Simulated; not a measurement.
# Calculated records

Lattice dynamics of KBr(001) slab, 2 layers. The cell holds 4 atoms: 2 Br and 2 K. Cell: a = 4.446 Å, b = 4.446 Å, c = 30.400 Å, α = 90.0°, β = 90.0°, γ = 90.0°. Vacuum lies along c. The calculation used DFT LDA, scalar-relativistic, plane waves, PAW; PAW set soft_1, with cutoff 420 eV, 4×4×1 k-mesh, 4×4×1 q-mesh, fixed occupations, PAW set soft 1 in one of its runs. The space group after relaxation (within 0.01 Å) is P4/nmm, the area per atom is 4.94 Å² and the gap on the k-mesh is 4.47 eV. The highest optical mode at the zone centre (no LO-TO term) is 144 cm⁻¹. The lowest optical zone-centre mode is 32.4 cm⁻¹, the largest Born charge (third of the trace) is -0.898 e and the lowest mode on the q mesh (acoustic modes at Γ apart) is 17.2 cm⁻¹. The highest frequency on the path or at a solved wavevector is 170 cm⁻¹, the zero-point energy per atom is 17.6 meV and the heat capacity at 300 K is 24.4 J/(mol atoms K). The vibrational entropy at 300 K is 48.4 J/(mol atoms K) and the imaginary modes on the 4×4×1 q mesh are none. It took 6 runs, 2.3 min in all on 8 threads of AMD EPYC 7B13 (Zen 3), shared host (the runs of this entry). The structure is a minimum as far as tested: no mode is imaginary at the 6 irreducible wavevectors of the 4×4×1 mesh, and the softest away from the acoustic zeros lies at 17 cm⁻¹. Without the field, the optical modes at Γ span 32 to 144 cm⁻¹. Values taken over the cell's volume include its vacuum. The program's warnings: phonon interpolation lacks dipole term, symmetry narrowed by fft grid and vibrations at or below zero. In a sheet or slab the interpolated bending branch near Γ is rough, since the rotational sum rule isn't imposed. The interpolation holds no dipole term, so the longitudinal optical branches lack the steep rise from Γ that a polar sheet shows. The PAW files were made for PBE and serve the other functionals too. The starting cell was built on a prototype and not taken from a measurement. These are harmonic frequencies at zero temperature: anharmonic shifts, linewidths and thermal expansion are left out.

[Hosts, paths, dates, database ids (printed as entryN), source tags and the programs' standing remarks are cut or masked in the printed files.]
